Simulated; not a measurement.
# N_i (4-fold void) in AlN (F-43m), charge −3

Wanted: the geometry of N_i (4-fold void) at charge −3 in AlN (F-43m), and the states that it brings. We take a cell of 54 host atoms with 1 N put in.

Program: an electronic-structure code. Level of theory: plane-wave PAW DFT, r2SCAN, HSE06 and PBE0; relaxation and single points of a defect supercell at fixed charge in a uniform background. Results are calculated unless marked as measured.

### Step 1. The starting structure

The cell holds 55 atoms: 27 Al and 28 N. Its edges and angles: a = 9.269 Å, b = 9.269 Å, c = 9.269 Å, α = 60.0°, β = 60.0°, γ = 60.0°. It derives from AlN (space group F-43m). Nearest the centre at fractional (0.250, 0.917, 0.250): N55 at 0.00 Å, Al21 at 1.89 Å, Al19 at 1.89 Å, Al3 at 1.89 Å, Al33 at 1.89 Å, N20 at 2.18 Å, N4 at 2.18 Å, N2 at 2.18 Å. The cell carries charge −3.

As a file:

```xyz
55
Lattice="0.0000 6.5542 6.5542 6.5542 0.0000 6.5542 6.5542 6.5542 0.0000" Properties=species:S:1:pos:R:3 pbc="T T T"
Al    0.0000    0.0000    0.0000
N     1.0924    1.0924    1.0924
Al    2.1847    2.1847    0.0000
N     3.2771    3.2771    1.0924
Al    4.3695    4.3695    0.0000
N     5.4618    5.4618    1.0924
Al    2.1847    0.0000    2.1847
N     3.2771    1.0924    3.2771
Al    4.3695    2.1847    2.1847
N     5.4618    3.2771    3.2771
Al    6.5542    4.3695    2.1847
N     7.6466    5.4618    3.2771
Al    4.3695    0.0000    4.3695
N     5.4618    1.0924    5.4618
Al    6.5542    2.1847    4.3695
N     7.6466    3.2771    5.4618
Al    8.7389    4.3695    4.3695
N     9.8313    5.4618    5.4618
Al    0.0000    2.1847    2.1847
N     1.0924    3.2771    3.2771
Al    2.1847    4.3695    2.1847
N     3.2771    5.4618    3.2771
Al    4.3695    6.5542    2.1847
N     5.4618    7.6466    3.2771
Al    2.1847    2.1847    4.3695
N     3.2771    3.2771    5.4618
Al    4.3695    4.3695    4.3695
N     5.4618    5.4618    5.4618
Al    6.5542    6.5542    4.3695
N     7.6466    7.6466    5.4618
Al    4.3695    2.1847    6.5542
N     5.4618    3.2771    7.6466
Al    6.5542    4.3695    6.5542
N     7.6466    5.4618    7.6466
Al    8.7389    6.5542    6.5542
N     9.8313    7.6466    7.6466
Al    0.0000    4.3695    4.3695
N     1.0924    5.4618    5.4618
Al    2.1847    6.5542    4.3695
N     3.2771    7.6466    5.4618
Al    4.3695    8.7389    4.3695
N     5.4618    9.8313    5.4618
Al    2.1847    4.3695    6.5542
N     3.2771    5.4618    7.6466
Al    4.3695    6.5542    6.5542
N     5.4618    7.6466    7.6466
Al    6.5542    8.7389    6.5542
N     7.6466    9.8313    7.6466
Al    4.3695    4.3695    8.7389
N     5.4618    5.4618    9.8313
Al    6.5542    6.5542    8.7389
N     7.6466    7.6466    9.8313
Al    8.7389    8.7389    8.7389
N     9.8313    9.8313    9.8313
N     7.6466    3.2771    7.6466
```

The host's dielectric constants go in as inputs: 4.64 for the electrons alone, 8.51 with the ions, computed on the host (DFPT, PBEsol, on the r2SCAN cell), and a cell off the functional's own equilibrium shifts the ionic part.

The cell's shortest repeat is 9.3 Å.

### Step 2. Geometry, r2SCAN

Each atom starts 0.05 Å or so off its site in a random direction: a symmetric start keeps its symmetry, and would miss off-centre moves and Jahn–Teller distortions. Forces are taken at one point at (¼, ¼, ¼). The cell holds 3 electrons more than the neutral one, with a uniform background that keeps it neutral on the whole.

qm3.relax/input.yaml reads:

```yaml
crystal:
  lattice:
    - [0.0, 2.18472995, 2.18472995]
    - [2.18472995, 0.0, 2.18472995]
    - [2.18472995, 2.18472995, 0.0]
  atoms:
    - { symbol: Al, position: [0.0, 0.0, 0.0] }
    - { symbol: "N", position: [0.25, 0.25, 0.25] }
  supercell: [3, 3, 3]
  defects: [{ interstitial: { symbol: "N", position: [0.25, 0.916667, 0.25] } }]
total_charge: -3
basis:
  ecutwfc: 500
  xc_grid: 2
hamiltonian:
  xc: r2scan
  pseudopotentials: { kind: paw, paw: { folder: soft_1 } }
kpoints:
  mp_grid: { grid: [1, 1, 1], shift: [0.25, 0.25, 0.25] }
scf:
  occupations: { method: fixed }
  max_iter: 60
output:
  forces: true
  charged_corrections:
    epsilon: 4.64
    static_epsilon: 8.51
    defect_position: [0.25, 0.916667, 0.25]
relax:
  f_tol: 0.02
  max_steps: 60
  random_displacement: { amplitude: 0.05, seed: 5401 }
checkpoint:
  write: "../qm3.relax.run"
  compress: false
  write_wavefunctions: true
  write_every: 100000
```

Run with:

```bash
> dft run input.yaml --threads 8 --pin off --max-ram 18841MiB --backend cpu --events-out ev --progress --plain --runs-dir out
```

Numbers of over 12 decimals in the logs are rounded to 6 here.

Output:

```text
[... repeated set-up lines and file paths are left out, and long positions are rounded to six places ...]
Engine: dft, aarch64-unknown-linux-gnu
Pseudopotentials: kind: paw
Pseudopotential: Al, paw, valence charge 3, recommended cutoff 500 eV (meta_gga), soft_1/Al.paw
Pseudopotential: N, paw, valence charge 5, recommended cutoff 500 eV (meta_gga), soft_1/N.paw
Functional definition: r2SCAN
  parameter k0 = 0.174
  parameter k1 = 0.065
  parameter a1 = 4.9479
  exchange = r2scan_x(k0 = k0, k1 = k1, a1 = a1)
  correlation = r2scan_c
Crystal: 55 atoms, lattice volume = 563.102 Å³
Basis set: ecut = 500 eV, 14331 PW (Γ), exchange–correlation on 144×144×144 points (8 copies of the dense FFT grid, shifted against one another)
Bands: 167, of which v1, the nominal top of the filled ones, is band 112 counted from 1 (111 counted from 0)
Symmetry: 1 space group operations
k-points: 1
Non-local potential: Al, projectors of the file, l = 0: 2, l = 1: 2, l = 2: 1
Non-local potential: N, projectors of the file, l = 0: 2, l = 1: 2, l = 2: 1
PAW form: soft (Blöchl's): semilocal exchange-correlation on the pseudo side does not see the compensation charge
PAW frozen core: Al, regenerated for the run's functional (the file was generated under x = pbe(κ = 0.804, μ = 0.219515), c = pbe(β = 0.066725))
PAW frozen core: N, regenerated for the run's functional (the file was generated under x = pbe(κ = 0.804, μ = 0.219515), c = pbe(β = 0.066725))
PAW one-centre angular grid: Al, 302 points (default); XC on 160 Gauss nodes
PAW one-centre angular grid: N, 302 points (default); XC on 160 Gauss nodes
Initial density: superposition of atomic densities (chi_scale 0.1, normalization cell, long waves kept (reshape's long-wave potential 0.15 eV rms))
Initial wavefunctions: pseudopotential atomic-orbital guess
Functional: x = r2scan, c = r2scan; τ floored in thin density (d = 2e-4 eV/Å³)
SCF iter   1: F=—  HF=-25432.868539 eV  |F-HF|=—  |Δ(HF+E_count)|=         —  Δρ=1.28e-1  dr2=1.21e2  dr2_τ=1.48e1  ethr=3.10e-3  ⟨swp⟩=5.0  Hψ=543  notcnv=0  defer=52
preconditioner: auto → Resta (q_TF=auto, 2.340 Å⁻¹)  ε∞=3.4  [insulator: Δε(μ)=2.678 eV  Ē_g=15.191 eV  n_scr=112 (ndim 8)  ℏωp=23.4 eV  f_vac=0.000  ε∞_Penn≈3.4]
SCF iter   2: F=—  HF=-25408.273314 eV  |F-HF|=—  |Δ(HF+E_count)|=    2.46e1  Δρ=5.82e-2  dr2=2.55e1  dr2_τ=4.16e0  ethr=3.10e-3  ⟨swp⟩=3.0  Hψ=298  notcnv=0  defer=51
SCF iter   3: F=—  HF=-25412.387052 eV  |F-HF|=—  |Δ(HF+E_count)|=    4.11e0  Δρ=4.71e-2  dr2=1.96e1  dr2_τ=1.75e0  ethr=3.10e-3  ⟨swp⟩=3.0  Hψ=294  notcnv=0  defer=51
SCF iter   4: F=—  HF=-25409.813130 eV  |F-HF|=—  |Δ(HF+E_count)|=    2.57e0  Δρ=2.25e-2  dr2=3.50e0  dr2_τ=1.06e-1  ethr=3.10e-3  ⟨swp⟩=2.0  Hψ=263  notcnv=0  defer=52
SCF iter   5: F=—  HF=-25410.828292 eV  |F-HF|=—  |Δ(HF+E_count)|=    1.02e0  Δρ=4.18e-2  dr2=2.83e1  dr2_τ=8.13e-1  ethr=1.56e-3  ⟨swp⟩=3.0  Hψ=266  notcnv=0  defer=52  recentre
SCF iter   6: F=—  HF=-25409.700867 eV  |F-HF|=—  |Δ(HF+E_count)|=    1.13e0  Δρ=4.67e-3  dr2=3.17e-1  dr2_τ=1.25e-2  ethr=1.56e-3  ⟨swp⟩=2.0  Hψ=263  notcnv=0  defer=51
SCF iter   7: F=—  HF=-25409.688979 eV  |F-HF|=—  |Δ(HF+E_count)|=   1.19e-2  Δρ=3.82e-3  dr2=2.37e-1  dr2_τ=6.23e-3  ethr=1.41e-4  ⟨swp⟩=2.0  Hψ=176  notcnv=0  defer=53
SCF iter   8: F=—  HF=-25409.665234 eV  |F-HF|=—  |Δ(HF+E_count)|=   2.37e-2  Δρ=1.07e-3  dr2=1.57e-2  dr2_τ=6.47e-4  ethr=1.06e-4  ⟨swp⟩=3.0  Hψ=122  notcnv=0  defer=53
SCF iter   9: F=—  HF=-25409.664025 eV  |F-HF|=—  |Δ(HF+E_count)|=   1.21e-3  Δρ=6.14e-4  dr2=6.10e-3  dr2_τ=1.72e-4  ethr=6.99e-6  ⟨swp⟩=2.0  Hψ=121  notcnv=0  defer=53
SCF iter  10: F=—  HF=-25409.663158 eV  |F-HF|=—  |Δ(HF+E_count)|=   8.67e-4  Δρ=9.00e-5  dr2=4.43e-5  dr2_τ=5.41e-6  ethr=2.72e-6  ⟨swp⟩=2.0  Hψ=254  notcnv=0  defer=53
SCF iter  11: F=—  HF=-25409.663165 eV  |F-HF|=—  |Δ(HF+E_count)|=   6.56e-6  Δρ=5.20e-5  dr2=3.19e-5  dr2_τ=1.65e-6  ethr=4.46e-9  ⟨swp⟩=4.0  Hψ=480  notcnv=0
SCF iter  12: F=-25409.663161 eV  HF=-25409.663162 eV  |F-HF|=3.79e-7  |Δ(HF+E_count)|=   3.24e-6  Δρ=1.09e-5  dr2=6.90e-7  dr2_τ=9.58e-8  ethr=4.46e-9  ⟨swp⟩=2.0  Hψ=484  notcnv=0
SCF 1 converged in 12 iterations: F = -25409.663161 eV  dr2 = 6.90e-7
  greatest PAW one-centre occupation: 0.847 electrons in one spin orbital (limit 2), on the N atom at site 54 (counted from 0), in its partial waves of l = 0
relax step   1: F+E_penalty+E_count = -25409.66316139 eV  Δ(F+E_penalty+E_count) = +0.000e0 eV  max|allowed force component| = 5.415e0 eV/Å  Δτ_max = 0.0000 Å  (12 SCF iters, dr2 threshold 1.00e-5 eV, accepted)
[... the SCF cycles and remarks between the steps are left out from here to the last step ...]
relax step   2: F+E_penalty+E_count = -25413.76555136 eV  Δ(F+E_penalty+E_count) = -4.102e0 eV  max|allowed force component| = 3.249e0 eV/Å  Δτ_max = 0.1252 Å  (7 SCF iters, dr2 threshold 1.00e-4 eV, accepted)
relax step   3: F+E_penalty+E_count = -25414.69127564 eV  Δ(F+E_penalty+E_count) = -9.257e-1 eV  max|allowed force component| = 2.558e0 eV/Å  Δτ_max = 0.1972 Å  (6 SCF iters, dr2 threshold 1.00e-4 eV, accepted)
relax step   4: F+E_penalty+E_count = -25415.60386430 eV  Δ(F+E_penalty+E_count) = -9.126e-1 eV  max|allowed force component| = 2.440e-1 eV/Å  Δτ_max = 0.0991 Å  (5 SCF iters, dr2 threshold 1.00e-4 eV, accepted)
relax step   5: F+E_penalty+E_count = -25415.61244722 eV  Δ(F+E_penalty+E_count) = -8.583e-3 eV  max|allowed force component| = 3.389e-2 eV/Å  Δτ_max = 0.0112 Å  (5 SCF iters, dr2 threshold 3.72e-6 eV, accepted)
relax step   6: F+E_penalty+E_count = -25415.60951047 eV  Δ(F+E_penalty+E_count) = +2.937e-3 eV  max|allowed force component| = 6.977e-2 eV/Å  Δτ_max = 0.0081 Å  (6 SCF iters, rejected (line search))
SCF iter   1: F=—  HF=-25415.613529 eV  |F-HF|=—  |Δ(HF+E_count)|=         —  Δρ=4.73e-4  dr2=1.40e-3  dr2_τ=5.53e-3  ethr=6.18e-6  ⟨swp⟩=5.0  Hψ=336  notcnv=0  defer=52
SCF iter   2: F=—  HF=-25415.613172 eV  |F-HF|=—  |Δ(HF+E_count)|=   3.56e-4  Δρ=2.73e-4  dr2=4.59e-4  dr2_τ=6.31e-6  ethr=6.25e-7  ⟨swp⟩=2.0  Hψ=176  notcnv=0  defer=52
SCF iter   3: F=—  HF=-25415.613035 eV  |F-HF|=—  |Δ(HF+E_count)|=   1.37e-4  Δρ=5.98e-5  dr2=1.41e-5  dr2_τ=2.70e-6  ethr=2.05e-7  ⟨swp⟩=2.0  Hψ=221  notcnv=0  defer=51
SCF iter   4: F=—  HF=-25415.612802 eV  |F-HF|=—  |Δ(HF+E_count)|=   2.33e-4  Δρ=2.34e-5  dr2=1.90e-6  dr2_τ=2.37e-7  ethr=6.29e-9  ⟨swp⟩=2.0  Hψ=227  notcnv=0  defer=51
SCF iter   5: F=—  HF=-25415.612803 eV  |F-HF|=—  |Δ(HF+E_count)|=   1.13e-6  Δρ=6.52e-6  dr2=2.24e-7  dr2_τ=2.00e-8  ethr=8.50e-10  ⟨swp⟩=2.0  Hψ=221  notcnv=0  defer=51
SCF iter   6: F=-25415.612803 eV  HF=-25415.612803 eV  |F-HF|=8.07e-9  |Δ(HF+E_count)|=   1.36e-8  Δρ=1.80e-6  dr2=1.73e-8  dr2_τ=1.45e-9  ethr=4.46e-11  ⟨swp⟩=3.0  Hψ=395  notcnv=0
SCF 7 converged in 6 iterations: F = -25415.612803 eV  dr2 = 1.73e-8
relax step   7: F+E_penalty+E_count = -25415.61280289 eV  Δ(F+E_penalty+E_count) = -3.557e-4 eV  max|allowed force component| = 4.865e-3 eV/Å  Δτ_max = 0.0024 Å  (6 SCF iters, accepted)
NSCF: frozen V_eff on 1 k-points
the band table was solved once a step of the walk had ended and its energy, with any forces and stress, was formed, with the checks that follow a solve (941 applications of the Hamiltonian). They found nothing against the state; [...]
iter 1 solved again at ethr=7.75e-12 eV; its pass at ethr=3.10e-3 eV (dr2=1.74e-8 eV) is discarded
SCF iter   1: F=—  HF=-25415.612803 eV  |F-HF|=—  |Δ(HF+E_count)|=         —  Δρ=1.80e-6  dr2=1.73e-8  dr2_τ=1.44e-9  ethr=7.75e-12  ⟨swp⟩=1.0  Hψ=467  notcnv=0
SCF iter   2: F=-25415.612803 eV  HF=-25415.612803 eV  |F-HF|=5.17e-10  |Δ(HF+E_count)|=   2.98e-9  Δρ=8.57e-7  dr2=3.77e-9  dr2_τ=2.51e-10  ethr=7.72e-12  ⟨swp⟩=3.0  Hψ=368  notcnv=0
SCF 8 converged in 2 iterations: F = -25415.612803 eV  dr2 = 3.77e-9
NSCF: frozen V_eff on 1 k-points
the band table was solved once a step of the walk had ended and its energy, with any forces and stress, was formed, with the checks that follow a solve (647 applications of the Hamiltonian). They found nothing against the state; [...]
SCF converged after 2 iterations
Free energy (F): -25415.612803 eV
Harris-Foulkes:  -25415.612803 eV  (|F-HF|=5.17e-10)
Internal energy: -25415.612803 eV  (E = F + TS)
E sigma→0 (E₀):  -25415.612803 eV
Fermi energy:    9.181844 eV
--- Per-component energies (eV) ---
  E_band       = 379.135625
  E_kinetic    = 4471.966155
  E_local      = -5930.279804  (includes V_loc(G=0)·N_el)
  E_nonlocal   = 1223.007847
  E_hartree    = 2224.850785
  E_xc         = -2695.866721
  E_vxc        = -3317.715470  (∫ρ·V_xc dr)
  E_paw        = -16472.704051  (= ΣΔE_a)
  E_vpaw       = -694.623042  (= ΣTr[D̂ρ^β])
  E_aug_tail   = -0.000086  (compensation charges beyond the density's cutoff)
  E_vtau       = 177.078515  (kinetic-family band-sum trace: ∫τ·v_τ [+ j·A + Jᵃ·Aᵃ] dr)
  E_ewald      = -8234.136194
  E_core_change = -2.450733  (= ΣΔE_core)
  E_smearing   = -0.000000  (= −TS)
  E_closure    = 0.000000  (closes the sum)
  E_deformation_potential = -52.177704  (in the stress; not in F)
  Σ components = -25415.612803   (vs F -25415.612803, Δ=0.00e0)
--- Forces (eV/Å), atoms counted from 1 ---
  atom   1  Al     0.00018327     0.00471273     0.00129571
  atom   2  N     -0.00307959     0.00075435    -0.00461999
  atom   3  Al    -0.00014244     0.00126571     0.00074783
  atom   4  N      0.00112352    -0.00165139    -0.00298424
  [... 14 atoms left out ...]
  atom  19  Al    -0.00113613     0.00100530     0.00205680
  atom  20  N     -0.00182121    -0.00172489     0.00051161
  atom  21  Al    -0.00002319     0.00396789     0.00172609
  [... 10 atoms left out ...]
  atom  32  N      0.00324962    -0.00266770    -0.00305988
  atom  33  Al     0.00152997     0.00210186     0.00153415
  atom  34  N     -0.00274681    -0.00115238    -0.00067138
  [... 20 atoms left out ...]
  atom  55  N      0.00131967    -0.00013944     0.00039893
  max |Σ_I F_I| component: 1.38e-2 eV/Å
--- Charged-cell corrections in eV (Makov–Payne, q = -3.000 e, ε = 8.510) ---
  F (periodic)     = -25415.612803  (uncorrected; the corrections below are reported, never added to it)
  E_corr1          = +2.663250  (monopole, q²α_M/2εL)
  F Makov-Payne    = -25412.949552  (F + E_corr1; no measured alignment; for a localised charge, not one spread in a band: unchecked)
  no potential alignment in this run, which stands beside a crystal: run the host's input off dft write-host-input, and read the two finished runs by dft place-levels (neither reads a slab, a wire or a sheet, whose cell leaves a vacuum)
--- Band table (eV) ---
  k-point 0: bands = ["-8.9757", "-8.2190", "-7.8229", "-7.8201", [... 159 left out ...] "18.6471", "18.8553", "18.8556", "19.1226"]
--- Relaxed structure (7 steps of the walk, 6 accepted, 0 SCFs on fresh bases) ---
  F+E_penalty+E_count = -25415.61280289 eV   max|allowed force component| = 4.865e-3 eV/Å
  atoms:
    - { symbol: Al, position: [-0.002959, 0.003389, -0.002016] }
    - { symbol: N, position: [0.064958, 0.102486, 0.065862] }
    - { symbol: Al, position: [0.017200, -0.005306, 0.327448] }
    - { symbol: N, position: [0.064787, 0.101814, 0.434527] }
    [... 14 atoms left out ...]
    - { symbol: Al, position: [0.326513, -0.005298, 0.018105] }
    - { symbol: N, position: [0.433577, 0.101846, 0.065695] }
    - { symbol: Al, position: [0.326242, -0.005554, 0.327187] }
    [... 10 atoms left out ...]
    - { symbol: N, position: [0.434276, 0.733095, 0.065843] }
    - { symbol: Al, position: [0.326531, 0.685303, 0.327456] }
    - { symbol: N, position: [0.433599, 0.732920, 0.434604] }
    [... 20 atoms left out ...]
    - { symbol: N, position: [0.249100, 0.917196, 0.249998] }
```

The job ended after 35 s (8 threads of Arm Neoverse V1, shared host; peak memory 1.2 GiB).

Step by step:

```
step  energy less that of the first step (eV)  largest force component (eV/Å)
   1                                   0.0000                          5.4151
   2                                  -4.1024                          3.2488
   3                                  -5.0281                          2.5575
   4                                  -5.9407                          0.2440
   5                                  -5.9493                          0.0339
   6                                  -5.9463                          0.0698
   7                                  -5.9496                          0.0049
```

Relaxation step 6 was tried and not accepted.

The atoms that moved most (Å, from the sites as typed, ahead of the random displacement, the mean shift of all atoms taken out):

```
atom      dx      dy      dz  length
 N34  -0.001   0.232  -0.001   0.232
 N32  -0.232   0.004   0.004   0.232
 N20  -0.001  -0.001   0.232   0.232
 N16   0.004   0.005  -0.232   0.232
  N4   0.232  -0.001  -0.001   0.232
  N2   0.004  -0.231   0.005   0.231
Al21  -0.083  -0.083  -0.083   0.144
 Al3  -0.080   0.078   0.078   0.136
```

The largest force component ends at 0.0049 eV/Å, within the tolerance of 0.02 eV/Å. The energy fell by 5.95 eV, counted from the randomly displaced start.

Neighbours of N55 at the end:

```
atom  distance (Å)
Al21         1.753
Al19         1.755
Al33         1.755
 Al3         1.755
 N32         2.414
 N16         2.414
  N2         2.414
 N34         2.419
 N20         2.419
  N4         2.419
```

(Part 1 of 2 ends here.)

[Logs are printed without paths, hosts, clocks, repeated set-up lines and the standing remarks that a program may print on its own settings, such as how far it seeks lower states.]

[Hosts, paths, dates, database ids (printed as entryN), source tags and the programs' standing remarks are cut or masked in the printed files.]

[A defect's name tells the site on which it was built; relaxed atoms can leave that site.]

[For some hosts the program warned that the k-mesh of the response run may be too coarse for force constants and the static dielectric constant; such warnings are not shown here.]
